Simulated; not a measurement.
**SrHfO3 (model cell, started as cubic perovskite with Hf in the octahedra): following an unstable mode**

Wanted: the energy along a soft mode of SrHfO3 (model cell, started as cubic perovskite with Hf in the octahedra) and the structure at the end.

Program: an electronic-structure code. Level of theory: DFT LDA, scalar-relativistic, plane waves, PAW; PAW set soft_1. Results are calculated unless marked as measured.

The structure was built from a prototype and need not be the compound's stable phase.

## (1) The starting structure

It takes space group Pm-3m (No. 221, cubic). The conventional cell has a = 4.069 Å, b = 4.069 Å, c = 4.069 Å, α = 90.00°, β = 90.00°, γ = 90.00°. Nearest to Sr lie 12 O at 2.88 Å. Nearest to Hf lie 6 O at 2.03 Å. Nearest to O lie 2 Hf at 2.03 Å and 4 Sr at 2.88 Å. Farther neighbours and most contacts between anions are not listed.

## (2) Response at finite wavevector

The cell comes from relaxations at this level that are not shown. Stability and thermal properties need the whole zone. Linear response on a 4×4×4 q mesh gives force constants as far as a supercell of that size would, and the tensors from the zone-centre run are typed in so that the long-range dipole term is interpolated apart.

File input.yaml:

```yaml
crystal:
  lattice:
    - [4.0685590772, 0.0, 0.0]
    - [0.0, 4.0685590772, 0.0]
    - [0.0, 0.0, 4.0685590772]
  atoms:
    - { symbol: Sr, position: [0.0, 0.0, 0.0] }
    - { symbol: Hf, position: [0.5, 0.5, 0.5] }
    - { symbol: O, position: [0.5, 0.5, 0.0] }
    - { symbol: O, position: [0.5, 0.0, 0.5] }
    - { symbol: O, position: [0.0, 0.5, 0.5] }
kpoints:
  mp_grid: { grid: [8, 8, 8] }
hamiltonian:
  xc: lda
  pseudopotentials: { kind: paw, paw: { folder: soft_1 }, xc_functional: pbe }
scf:
  occupations: { method: fixed }
output:
  eigenvalues: true
phonons:
  method: dfpt
  qmesh: [4, 4, 4]
  temperatures: { t_max: 1000, t_step: 50 }
  qpath:
    path:
      - [[0.0, 0.0, 0.0], [0.0, 0.5, 0.0], [0.5, 0.5, 0.0], [0.0, 0.0, 0.0], [0.5, 0.5, 0.5], [0.0, 0.5, 0.0]]
      - [[0.5, 0.5, 0.5], [0.5, 0.5, 0.0]]
    npoints: 10
  non_analytic_term:
    high_frequency_dielectric_tensor: [[4.4835, 0.0, 0.0], [0.0, 4.4835, 0.0], [0.0, 0.0, 4.4835]]
    born_effective_charges:
      - { species: Sr, tensor: [[2.5858, 0.0, 0.0], [0.0, 2.5858, 0.0], [0.0, 0.0, 2.5858]] }
      - { species: Hf, tensor: [[5.8021, 0.0, 0.0], [0.0, 5.8021, 0.0], [0.0, 0.0, 5.8021]] }
      - { species: O, tensor: [[-1.8735, 0.0, 0.0], [0.0, -1.8735, 0.0], [0.0, 0.0, -4.641]] }
      - { species: O, tensor: [[-1.8735, 0.0, 0.0], [0.0, -4.641, 0.0], [0.0, 0.0, -1.8735]] }
      - { species: O, tensor: [[-4.641, 0.0, 0.0], [0.0, -1.8735, 0.0], [0.0, 0.0, -1.8735]] }
    source: "zone-centre run at this cell"
```

Command:

```console
$ dft run input.yaml --threads 8 --pin off --max-ram 16384MiB --backend cpu --events-out ev --progress --plain --runs-dir out
```

Numbers of over 12 decimals in the logs are rounded to 6 here.

Log:

```text
Engine: dft, aarch64-unknown-linux-gnu
Pseudopotentials: kind: paw
Pseudopotential: Sr, paw, valence charge 10, recommended cutoff 420 eV (normal), soft_1/Sr.paw
Pseudopotential: Hf, paw, valence charge 26, recommended cutoff 420 eV (normal), soft_1/Hf.paw
Pseudopotential: O, paw, valence charge 6, recommended cutoff 420 eV (normal), soft_1/O.paw
Functional definition: SPW92
  exchange = slater_x
  correlation = pw_c
Crystal: 5 atoms, lattice volume = 67.348 Å³
Basis set: ecut = 420 eV, 1357 PW (Γ), exchange–correlation on 60×60×60 points (8 copies of the dense FFT grid, shifted against one another)
Bands: 33, of which v1, the nominal top of the filled ones, is band 27 counted from 1 (26 counted from 0)
Symmetry: 48 space group operations
k-points: 35 of 512
Non-local potential: Sr, projectors of the file, l = 0: 3, l = 1: 2, l = 2: 2
Non-local potential: Hf, projectors of the file, l = 0: 3, l = 1: 2, l = 2: 2, l = 3: 3
Non-local potential: O, projectors of the file, l = 0: 2, l = 1: 2, l = 2: 1
PAW form: soft (Blöchl's): semilocal exchange-correlation on the pseudo side does not see the compensation charge
PAW frozen core: Sr, regenerated for the run's functional, and the local potential with it (the file was generated under x = pbe(κ = 0.804, μ = 0.219515), c = pbe(β = 0.066725))
PAW frozen core: Hf, regenerated for the run's functional, and the local potential with it (the file was generated under x = pbe(κ = 0.804, μ = 0.219515), c = pbe(β = 0.066725))
PAW frozen core: O, regenerated for the run's functional, and the local potential with it (the file was generated under x = pbe(κ = 0.804, μ = 0.219515), c = pbe(β = 0.066725))
PAW one-centre angular grid: Sr, 110 points (default); XC on 64 Gauss nodes
PAW one-centre angular grid: Hf, 590 points (default); XC on 64 Gauss nodes
PAW one-centre angular grid: O, 110 points (default); XC on 64 Gauss nodes
Initial density: superposition of atomic densities (chi_scale 0.1, normalization cell, long waves kept (reshape's long-wave potential 0.00 eV rms))
Initial wavefunctions: pseudopotential atomic-orbital guess
Functional: x = slater, c = lda
SCF iter   1: F=—  HF=-20598.539665 eV  |F-HF|=—  |Δ(HF+E_count)|=         —  Δρ=9.14e-2  dr2=4.71e0  ethr=3.10e-3  ⟨swp⟩=5.1  Hψ=4337  notcnv=0  defer=106
preconditioner: auto → Resta (q_TF=auto, 2.630 Å⁻¹)  ε∞=4.1  [insulator: Δε(μ)=2.225 eV  Ē_g=18.147 eV  n_scr=18 (ndim 8)  ℏωp=32.0 eV  f_vac=0.000  ε∞_Penn≈4.1]
SCF iter   2: F=—  HF=-20597.411078 eV  |F-HF|=—  |Δ(HF+E_count)|=    1.13e0  Δρ=3.43e-2  dr2=6.86e-1  ethr=3.10e-3  ⟨swp⟩=2.7  Hψ=2581  notcnv=0  defer=104
SCF iter   3: F=—  HF=-20597.215359 eV  |F-HF|=—  |Δ(HF+E_count)|=   1.96e-1  Δρ=1.85e-2  dr2=1.97e-1  ethr=1.27e-3  ⟨swp⟩=2.0  Hψ=1819  notcnv=0  defer=120
SCF iter   4: F=—  HF=-20597.169455 eV  |F-HF|=—  |Δ(HF+E_count)|=   4.59e-2  Δρ=5.68e-3  dr2=1.12e-2  ethr=3.66e-4  ⟨swp⟩=3.1  Hψ=2212  notcnv=0  defer=131
SCF iter   5: F=—  HF=-20597.174250 eV  |F-HF|=—  |Δ(HF+E_count)|=   4.80e-3  Δρ=2.10e-3  dr2=2.60e-3  ethr=2.07e-5  ⟨swp⟩=2.1  Hψ=1987  notcnv=0  defer=132
SCF iter   6: F=—  HF=-20597.173281 eV  |F-HF|=—  |Δ(HF+E_count)|=   9.70e-4  Δρ=3.69e-4  dr2=9.40e-5  ethr=4.81e-6  ⟨swp⟩=2.0  Hψ=2122  notcnv=0  defer=133
SCF iter   7: F=—  HF=-20597.173355 eV  |F-HF|=—  |Δ(HF+E_count)|=   7.46e-5  Δρ=1.34e-4  dr2=1.10e-5  ethr=1.74e-7  ⟨swp⟩=2.0  Hψ=2026  notcnv=0  defer=115
SCF iter   8: F=—  HF=-20597.173364 eV  |F-HF|=—  |Δ(HF+E_count)|=   8.34e-6  Δρ=3.65e-5  dr2=9.19e-7  ethr=2.03e-8  ⟨swp⟩=2.0  Hψ=1828  notcnv=0  defer=92
SCF iter   9: F=—  HF=-20597.173356 eV  |F-HF|=—  |Δ(HF+E_count)|=   7.21e-6  Δρ=6.93e-6  dr2=3.70e-8  ethr=1.70e-9  ⟨swp⟩=2.1  Hψ=1680  notcnv=0  defer=72
SCF iter  10: F=—  HF=-20597.173356 eV  |F-HF|=—  |Δ(HF+E_count)|=   3.38e-9  Δρ=6.98e-7  dr2=2.88e-10  ethr=6.85e-11  ⟨swp⟩=2.1  Hψ=2023  notcnv=0  defer=72
SCF iter  11: F=—  HF=-20597.173356 eV  |F-HF|=—  |Δ(HF+E_count)|=  1.46e-11  Δρ=3.42e-7  dr2=6.31e-11  ethr=1.00e-12  ⟨swp⟩=2.0  Hψ=1981  notcnv=0  defer=72
SCF iter  12: F=-20597.173356 eV  HF=-20597.173356 eV  |F-HF|=1.46e-11  |Δ(HF+E_count)|=  1.46e-11  Δρ=1.05e-7  dr2=6.60e-12  ethr=1.00e-12  ⟨swp⟩=13.4  Hψ=8606  notcnv=0
SCF 1 converged in 12 iterations: F = -20597.173356 eV  dr2 = 6.60e-12
  greatest PAW one-centre occupation: 0.998 electrons in one spin orbital (limit 2), on the Hf atom at site 1 (counted from 0), in its partial waves of l = 3
NSCF: frozen V_eff on 35 k-points
NSCF: frozen V_eff on 125 k-points
DFPT response loops at q = (0, 0, 0) (fractional): preconditioner auto → none (the input reference at scf.mixing.eps_inf says where Resta's filter doesn't serve); β = 0.50; Broyden in place of MSR1
NSCF: frozen V_eff on 400 k-points
DFPT response loops at q = (0, 0, 0.25) (fractional): preconditioner auto → Resta (q_TF=auto, 2.630 Å⁻¹)  ε∞=4.0 (no band partly filled); β = 1.00, the filter's whole step (`scf.mixing.beta` (0.50) is not read by the response loops at its default; to damp them type it under 1.00, their step now; it binds the ground state too); Broyden in place of MSR1
NSCF: frozen V_eff on 250 k-points
DFPT response loops at q = (0, 0, -0.5) (fractional): mixed as the last ones told, above
NSCF: frozen V_eff on 640 k-points
DFPT response loops at q = (0, 0.25, 0.25) (fractional): mixed as the last ones told, above
NSCF: frozen V_eff on 400 k-points
DFPT response loops at q = (0, 0.25, -0.5) (fractional): mixed as the last ones told, above
NSCF: frozen V_eff on 250 k-points
DFPT response loops at q = (0, -0.5, -0.5) (fractional): mixed as the last ones told, above
NSCF: frozen V_eff on 1024 k-points
DFPT response loops at q = (0.25, 0.25, 0.25) (fractional): preconditioner auto → none (the input reference at scf.mixing.eps_inf says where Resta's filter doesn't serve); β = 0.50; Broyden in place of MSR1
NSCF: frozen V_eff on 640 k-points
DFPT response loops at q = (0.25, 0.25, -0.5) (fractional): preconditioner auto → Resta (q_TF=auto, 2.630 Å⁻¹)  ε∞=4.0 (no band partly filled); β = 1.00, the filter's whole step (`scf.mixing.beta` (0.50) is not read by the response loops at its default; to damp them type it under 1.00, their step now; it binds the ground state too); Broyden in place of MSR1
NSCF: frozen V_eff on 400 k-points
DFPT response loops at q = (0.25, -0.5, -0.5) (fractional): mixed as the last ones told, above
NSCF: frozen V_eff on 250 k-points
DFPT response loops at q = (-0.5, -0.5, -0.5) (fractional): preconditioner auto → none (the input reference at scf.mixing.eps_inf says where Resta's filter doesn't serve); β = 0.50; Broyden in place of MSR1
SCF converged after 12 iterations
Free energy (F): -20597.173356 eV
Harris-Foulkes:  -20597.173356 eV  (|F-HF|=1.46e-11)
Internal energy: -20597.173356 eV  (E = F + TS)
E sigma→0 (E₀):  -20597.173356 eV
Fermi energy:    10.490427 eV
--- Per-component energies (eV) ---
  E_band       = -139.595604
  E_kinetic    = 1146.817195
  E_local      = -9450.980066  (includes V_loc(G=0)·N_el)
  E_nonlocal   = 480.030710
  E_hartree    = 4312.921865
  E_xc         = -651.496003
  E_vxc        = -685.144433  (∫ρ·V_xc dr)
  E_paw        = -10508.379013  (= ΣΔE_a)
  E_vpaw       = -256.165073  (= ΣTr[D̂ρ^β])
  E_aug_tail   = 0.002416  (compensation charges beyond the density's cutoff)
  E_ewald      = -5929.132448
  E_core_change = 3.041987  (= ΣΔE_core)
  E_smearing   = -0.000000  (= −TS)
  E_closure    = -0.000000  (closes the sum)
  Σ components = -20597.173356   (vs F -20597.173356, Δ=0.00e0)
--- Band table (eV; the first three rows and the last of 35) ---
  k-point 0: bands = [... 23 lower, 9.4740, 10.3638, 10.3638, 10.3638, 14.1916, 14.1916, 14.1916, 15.2151, ... 2 higher]
  k-point 1: bands = [... 23 lower, 9.3530, 9.8270, 10.3093, 10.3093, 14.2625, 14.6000, 14.6000, 15.5561, ... 2 higher]
  k-point 2: bands = [... 23 lower, 8.9237, 9.0872, 10.2285, 10.2285, 14.4528, 15.5691, 15.5691, 16.1568, ... 2 higher]
  k-point 34: bands = [... 23 lower, 6.8691, 10.4904, 10.4904, 10.4904, 16.7801, 16.7801, 16.7801, 18.9291, ... 2 higher]
--- Phonons (Γ-DFPT): 4 representative perturbations + reference (Σ response iterations 12) ---
  ASR residual: 6.197e-5 → 0.000e0 eV/Å²; symmetrization residual: 1.559e-6 eV/Å²
  ASR residual per site (eV/Å²): 1.02e-5 1.97e-5 6.20e-5 6.20e-5 6.20e-5
  Γ frequencies (cm⁻¹): -68.48 -68.48 -68.48 0.00 0.00 0.00 101.32 101.32 101.32 177.81 177.81 177.81 612.51 612.51 612.51
--- Phonons (arbitrary-q DFPT): 10 irreducible q on the 4×4×4 mesh ---
  q = [0.0000, 0.0000, 0.0000] (star 1, of the zone-centre solve; hermiticity 1.57e-7, symmetrization 2.28e-12): -68.48 -68.48 -68.48 0.00 0.00 0.00 101.32 101.32 101.32 177.81 177.81 177.81 612.51 612.51 612.51
  q = [0.0000, 0.0000, 0.2500] (star 6, 9 solved perturbations in 1560 linear systems a pass and spin channel, the states on 200 of 512 k-point pairs; hermiticity 9.07e-8, symmetrization 1.19e-12): -27.21 -27.21 47.68 47.68 117.25 136.48 144.83 144.83 150.02 199.18 199.18 360.96 609.04 609.04 803.26
  q = [0.0000, 0.0000, -0.5000] (star 3, 9 solved perturbations in 975 linear systems a pass and spin channel, the states on 125 of 512 k-point pairs; hermiticity 1.00e-7, symmetrization 1.68e-12): 47.01 47.01 60.35 60.35 147.74 149.85 149.85 161.42 183.11 239.22 239.22 373.01 605.29 605.29 824.87
  q = [0.0000, 0.2500, 0.2500] (star 12, 9 solved perturbations in 2460 linear systems a pass and spin channel, the states on 320 of 512 k-point pairs; hermiticity 1.04e-7, symmetrization 3.55e-14): -77.50 -7.33 37.71 84.33 89.57 130.42 144.00 188.88 203.38 237.53 249.99 371.80 605.64 652.12 824.26
  q = [0.0000, 0.2500, -0.5000] (star 12, 15 solved perturbations on 200 of 512 k-point pairs; hermiticity 1.25e-7, symmetrization 1.38e-14): -101.74 37.57 55.42 57.44 97.24 136.43 174.02 197.09 240.01 258.07 287.04 381.69 601.97 659.50 844.62
  q = [0.0000, -0.5000, -0.5000] (star 3, 9 solved perturbations in 975 linear systems a pass and spin channel, the states on 125 of 512 k-point pairs; hermiticity 1.09e-7, symmetrization 5.01e-14): -174.05 -33.65 -33.65 65.95 104.63 169.22 169.22 240.90 240.90 302.77 302.77 390.53 598.37 679.32 864.98
  q = [0.2500, 0.2500, 0.2500] (star 8, 4 solved perturbations in 1376 linear systems a pass and spin channel, the states on 512 of 512 k-point pairs; hermiticity 9.00e-8, symmetrization 7.20e-13): -93.62 -57.03 -57.03 64.11 64.11 79.14 183.50 193.50 193.50 298.93 298.93 372.64 648.04 648.04 842.89
  q = [0.2500, 0.2500, -0.5000] (star 12, 9 solved perturbations in 2460 linear systems a pass and spin channel, the states on 320 of 512 k-point pairs; hermiticity 1.69e-7, symmetrization 1.17e-12): -123.68 -82.08 -53.32 59.34 60.32 81.45 186.31 188.08 243.35 315.17 328.71 377.75 643.92 661.35 861.24
  q = [0.2500, -0.5000, -0.5000] (star 6, 9 solved perturbations in 1560 linear systems a pass and spin channel, the states on 200 of 512 k-point pairs; hermiticity 1.11e-7, symmetrization 2.92e-13): -180.52 -108.23 -108.23 68.82 68.82 69.40 181.54 241.22 241.22 344.10 344.10 379.67 646.77 674.51 878.36
  q = [-0.5000, -0.5000, -0.5000] (star 1, 4 solved perturbations in 350 linear systems a pass and spin channel, the states on 125 of 512 k-point pairs; hermiticity 1.51e-7, symmetrization 5.26e-12): -186.91 -186.91 -186.91 70.09 70.09 70.09 236.15 236.15 236.15 368.26 368.26 368.26 669.63 669.63 892.55
  sum rule: each row above includes the acoustic sum rule's correction from the zone centre's row sums; it moved no ω² by more than (1.03 cm⁻¹)²
  mesh force constants: q→R imaginary residual 1.23e-18; ASR residual 6.197e-5 → 0.000e0 eV/Å²; symmetrization residual 4.619e-14 eV/Å²
  interpolated dispersion: 63 rows × 15 modes
  density of states and harmonic sums: on the 16×16×16 q-mesh, interpolated from the force constants of a 4×4×4 supercell (with the dipole–dipole term of supplied tensors)
  largest difference from the sums on the solved wave vectors: F 8.15e-2 eV, S 1.10e-4 and C_V 2.80e-5 eV/K
  zero-point energy: 0.243923 eV/cell   skipped modes (ω ≤ 0): 328, of them read as no rigid motion or as one in doubt: 325 (1.923e0 modes/cell left out, lowest -186.91 cm⁻¹)   left out of the sums: 1.28e-1 of the cell's modes: C_V's classical limit lies that fraction below 3 k_B per atom; for a crystal, a wire or a layer, F and S can be off by more, and a phonons.interpolated_qmesh denser along its periods is the remedy for the sampling
```

It took 8.7 min on 8 threads of Arm Neoverse V2, shared host; peak memory 2.8 GiB; 67 min of CPU time.

This step gave:

```
gap on the k-mesh                                       : 3.701 eV
volume per atom                                         : 13.47 Å³
sum-rule residual before enforcement                    : 6.20e-5 eV/Å²
lowest frequency on the path                            : -186.9 cm⁻¹
point group                                             : m-3m
highest frequency on the path or at a solved wavevector : 892.5 cm⁻¹
highest optical mode at the zone centre (no LO-TO term) : 612.5 cm⁻¹
lowest optical zone-centre mode                         : -68.48 cm⁻¹
lowest mode on the q mesh (acoustic modes at Γ apart)   : -186.9 cm⁻¹
```

Frequencies (cm⁻¹) solved at each irreducible wavevector; negative means imaginary. Frequencies by wavevector, by row:

| q in reciprocal lattice units | star | mode 1 | mode 2 | mode 3 | mode 4 | mode 13 | mode 14 | mode 15 |
| --- | --- | --- | --- | --- | --- | --- | --- | --- |
| 0 0 0 | 1 | -68.5 | -68.5 | -68.5 | 0 | 612.5 | 612.5 | 612.5 |
| 0 0 0.25 | 6 | -27.2 | -27.2 | 47.7 | 47.7 | 609 | 609 | 803.3 |
| 0 0 -0.5 | 3 | 47 | 47 | 60.4 | 60.4 | 605.3 | 605.3 | 824.9 |
| 0 0.25 0.25 | 12 | -77.5 | -7.3 | 37.7 | 84.3 | 605.6 | 652.1 | 824.3 |
| 0 0.25 -0.5 | 12 | -101.7 | 37.6 | 55.4 | 57.4 | 602 | 659.5 | 844.6 |
| 0 -0.5 -0.5 | 3 | -174.1 | -33.6 | -33.6 | 66 | 598.4 | 679.3 | 865 |
| 0.25 0.25 0.25 | 8 | -93.6 | -57 | -57 | 64.1 | 648 | 648 | 842.9 |
| 0.25 0.25 -0.5 | 12 | -123.7 | -82.1 | -53.3 | 59.3 | 643.9 | 661.4 | 861.2 |
| 0.25 -0.5 -0.5 | 6 | -180.5 | -108.2 | -108.2 | 68.8 | 646.8 | 674.5 | 878.4 |
| -0.5 -0.5 -0.5 | 1 | -186.9 | -186.9 | -186.9 | 70.1 | 669.6 | 669.6 | 892.5 |

Interpolated from a 4×4×4 q mesh, with the LO-TO term (at Γ the limit along the path; where Γ stands inside the path, tables give the limit on arrival). The phonon branches at the labelled points (cm⁻¹):

| point | branch 1 | branch 2 | branch 3 | branch 4 | branch 12 | branch 13 | branch 14 | branch 15 |
| --- | --- | --- | --- | --- | --- | --- | --- | --- |
| Γ | -68 | -68 | 0 | 0 | 348 | 612 | 612 | 776 |
| halfway | -27 | -27 | 48 | 48 | 361 | 609 | 609 | 803 |
| X | 47 | 47 | 60 | 60 | 373 | 605 | 605 | 825 |
| halfway | -102 | 38 | 55 | 57 | 382 | 602 | 660 | 845 |
| M | -174 | -34 | -34 | 66 | 390 | 598 | 679 | 865 |
| halfway | -78 | -7 | 38 | 84 | 372 | 606 | 652 | 824 |
| Γ | -68 | -68 | 0 | 0 | 348 | 612 | 612 | 776 |
| halfway | -94 | -57 | -57 | 64 | 373 | 648 | 648 | 843 |
| R | -187 | -187 | -187 | 70 | 368 | 670 | 670 | 892 |
| halfway | -124 | -82 | -53 | 59 | 378 | 644 | 661 | 861 |
| X | 47 | 47 | 60 | 60 | 373 | 605 | 605 | 825 |
| jump to R | -187 | -187 | -187 | 70 | 368 | 670 | 670 | 892 |
| halfway | -180 | -108 | -108 | 69 | 380 | 647 | 674 | 878 |
| M | -174 | -34 | -34 | 66 | 390 | 598 | 679 | 865 |

Symmetry leaves 10 wavevectors to solve. The lowest mode among them, the acoustic zeros apart, lies at q = (-0.5, -0.5, -0.5) and is imaginary, 186.9i cm⁻¹, so the energy falls along it.

## (3) The mode frozen in, largest atomic shift 0 Å

The mode followed lies at q = (0.25, -0.5, -0.5) with frequency 180.5i cm⁻¹, one of the unstable modes though not the softest. At small amplitude the distorted cell has space group no. 140 by a symmetry search on the positions. The undistorted cell that holds it gives the zero of energy on the same k mesh.

System of this step: SrHfO3 (model cell, started as cubic perovskite with Hf in the octahedra). It takes space group Pm-3m (No. 221, cubic). Conventional cell: a = 4.069 Å, b = 4.069 Å, c = 4.069 Å, α = 90.00°, β = 90.00°, γ = 90.00°. Sr has 12 O at 2.88 Å nearest. Nearest to Hf lie 6 O at 2.03 Å. Nearest to O lie 2 Hf at 2.03 Å and 4 Sr at 2.88 Å. Nearest to O lie 2 Hf at 2.03 Å and 4 Sr at 2.88 Å. Farther neighbours and most contacts between anions are not listed.

File input.yaml:

```yaml
crystal:
  lattice:
    - [0.0, -4.0685590772, -4.0685590772]
    - [0.0, -4.0685590772, 4.0685590772]
    - [-8.1371181544, -4.0685590772, 0.0]
  atoms:
    - { symbol: Sr, position: [0.75, 0.75, 0.5] }
    - { symbol: Sr, position: [0.25, 0.25, 0.5] }
    - { symbol: Sr, position: [0.5, 0.5, 0.0] }
    - { symbol: Sr, position: [0.0, 0.0, 0.0] }
    - { symbol: Hf, position: [0.375, 0.875, 0.25] }
    - { symbol: Hf, position: [0.875, 0.375, 0.25] }
    - { symbol: Hf, position: [0.125, 0.625, 0.75] }
    - { symbol: Hf, position: [0.625, 0.125, 0.75] }
    - { symbol: O, position: [0.625, 0.625, 0.25] }
    - { symbol: O, position: [0.125, 0.125, 0.25] }
    - { symbol: O, position: [0.375, 0.375, 0.75] }
    - { symbol: O, position: [0.875, 0.875, 0.75] }
    - { symbol: O, position: [0.625, 0.125, 0.25] }
    - { symbol: O, position: [0.125, 0.625, 0.25] }
    - { symbol: O, position: [0.375, 0.875, 0.75] }
    - { symbol: O, position: [0.875, 0.375, 0.75] }
    - { symbol: O, position: [0.25, 0.75, 0.5] }
    - { symbol: O, position: [0.75, 0.25, 0.5] }
    - { symbol: O, position: [0.0, 0.5, 0.0] }
    - { symbol: O, position: [0.5, 0.0, 0.0] }
kpoints:
  mp_grid: { grid: [4, 4, 4] }
hamiltonian:
  xc: lda
  pseudopotentials: { kind: paw, paw: { folder: soft_1 }, xc_functional: pbe }
scf:
  occupations: { method: gaussian, width: 0.02 }
output:
  forces: true
  stress: true
  eigenvalues: true
```

Log:

```text
[...]
Crystal: 20 atoms, lattice volume = 269.390 Å³
Basis set: ecut = 420 eV, 5299 PW (Γ)
Bands: 130, of which v1, the nominal top of the filled ones, is band 108 counted from 1 (107 counted from 0)
Symmetry: 64 space group operations
[...]
k-points: 13 of 64
[...]
k-point 0: bands = [... 104 lower, 10.3639, 10.3639, 10.4520, 10.4520, 14.1915, 14.1915, 14.1915, 14.7927, ... 13 higher]
  k-point 1: bands = [... 104 lower, 10.3294, 10.3294, 10.4252, 10.4793, 14.2625, 14.6000, 14.6000, 14.6812, ... 13 higher]
  k-point 2: bands = [... 104 lower, 10.4142, 10.4905, 10.4905, 10.4906, 14.4528, 14.4528, 15.5691, 15.5691, ... 13 higher]
  k-point 12: bands = [... 104 lower, 10.0558, 10.0558, 10.3035, 10.3035, 15.1588, 15.1588, 16.8199, 16.8199, ... 13 higher]
[key lines of the parts left out:]
SCF converged after 11 iterations
Free energy (F): -82388.692282 eV
Fermi energy:    12.341051 eV
P = ⅓ Tr σ = -0.0010 GPa (-0.010 kbar)
```

Run time: 4.4 s. Hardware: 8 threads; peak memory 1.6 GiB; 33 s of CPU time.

Numbers from this step:

| Property | Result |
| --- | --- |
| pressure | -9.72e-4 GPa |
| energy from the undistorted cell | 0 meV/atom |

At this level the gap is 3.70 eV on the k-mesh of the self-consistent run, which can miss the band edges.

(Continued in part 2 of 2.)

[Logs are printed without paths, hosts, clocks, repeated set-up lines and the standing remarks that a program may print on its own settings, such as how far it seeks lower states.]

[Hosts, paths, dates, database ids (printed as entryN), source tags and the programs' standing remarks are cut or masked in the printed files.]
